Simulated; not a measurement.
Computed results, one entry a study.

```cif
data_ti2no2
_symmetry_space_group_name_H-M 'P 1'
_symmetry_Int_Tables_number 1
_cell_length_a 2.9402
_cell_length_b 2.9402
_cell_length_c 35.5952
_cell_angle_alpha 90.000
_cell_angle_beta 90.000
_cell_angle_gamma 120.000
_cell_volume 266.49
loop_
_atom_site_label
_atom_site_type_symbol
_atom_site_fract_x
_atom_site_fract_y
_atom_site_fract_z
_atom_site_occupancy
O1 O 0.33333 0.66667 0.23880 1
Ti2 Ti 0.66667 0.33333 0.26503 1
N3 N 0.00000 0.00000 0.29996 1
Ti4 Ti 0.33333 0.66667 0.33489 1
O5 O 0.66667 0.33333 0.36114 1
O6 O 0.66667 0.33333 0.44449 1
Ti7 Ti 0.00000 0.00000 0.47074 1
N8 N 0.33333 0.66667 0.50566 1
Ti9 Ti 0.66667 0.33333 0.54058 1
O10 O 0.00000 0.00000 0.56685 1
O11 O 0.33333 0.66667 0.63885 1
Ti12 Ti 0.66667 0.33333 0.66512 1
N13 N 0.00000 0.00000 0.70005 1
Ti14 Ti 0.33333 0.66667 0.73497 1
O15 O 0.66667 0.33333 0.76120 1
_calc_subject 'Simulated STM of Ti2NO2 MXene, 3 layers, AB'
_calc_method 'plane-wave DFT, LDA, built-in PAW; Tersoff-Hamann images (and 1 further level or step)'
_calc_program 'unnamed code'
_calc_settings_of_one_run 'cutoff 420 eV, 24×24×1 k-mesh, Fermi-Dirac occupations, smearing width 0.05 eV, surface Ti2NO2 MXene, 3 layers, AB, biases (-1.2, -2, -2.8, 1.2, 2, 2.8) V, heights (3, 5) Å'
_calc_cost '4 runs, 29 min in all on 4 threads of Arm Neoverse N1, shared host (the runs of this entry)'
_calc_notes 'The program’s warnings: published levels not confirmed and xc potential rough in thin density. The first relaxation ran with spin and lost its moment, and the later runs have none; other magnetic states were not tried. The MXene’s terminations sit over the metal atoms of its far layer; the site over carbon or nitrogen, which some compounds prefer, was not run.'
_calc_work_function '6.08 eV'
_calc_filled_states_sample_bias_minus_1p2_v_setpoint_the_mean_density_at_3_a 'corrugation 0.28 Å, highest over O'
_calc_filled_states_sample_bias_minus_1p2_v_setpoint_the_mean_density_at_5_a 'corrugation 0.071 Å, highest over O'
_calc_filled_states_sample_bias_minus_2_v_setpoint_the_mean_density_at_3_a 'corrugation 0.28 Å, highest over O'
_calc_filled_states_sample_bias_minus_2_v_setpoint_the_mean_density_at_5_a 'corrugation 0.071 Å, highest over O'
_calc_filled_states_sample_bias_minus_2p8_v_setpoint_the_mean_density_at_3_a 'corrugation 0.20 Å, highest over O'
_calc_filled_states_sample_bias_minus_2p8_v_setpoint_the_mean_density_at_5_a 'corrugation 0.044 Å, highest over O'
_calc_empty_states_sample_bias_plus_1p2_v_setpoint_the_mean_density_at_3_a 'corrugation 0.090 Å, highest over O'
_calc_empty_states_sample_bias_plus_1p2_v_setpoint_the_mean_density_at_5_a 'corrugation 0.0099 Å, too flat to name a site'
_calc_empty_states_sample_bias_plus_2_v_setpoint_the_mean_density_at_3_a 'corrugation 0.15 Å, highest over O'
_calc_empty_states_sample_bias_plus_2_v_setpoint_the_mean_density_at_5_a 'corrugation 0.018 Å, highest over O'
_calc_empty_states_sample_bias_plus_2p8_v_setpoint_the_mean_density_at_3_a 'corrugation 0.18 Å, highest over O'
_calc_empty_states_sample_bias_plus_2p8_v_setpoint_the_mean_density_at_5_a 'corrugation 0.025 Å, highest over O'
```

[Logs are printed without paths, hosts, clocks, repeated set-up lines and the standing remarks that a program may print on its own settings, such as how far it seeks lower states.]

[Hosts, paths, dates, database ids (printed as entryN), source tags and the programs' standing remarks are cut or masked in the printed files.]
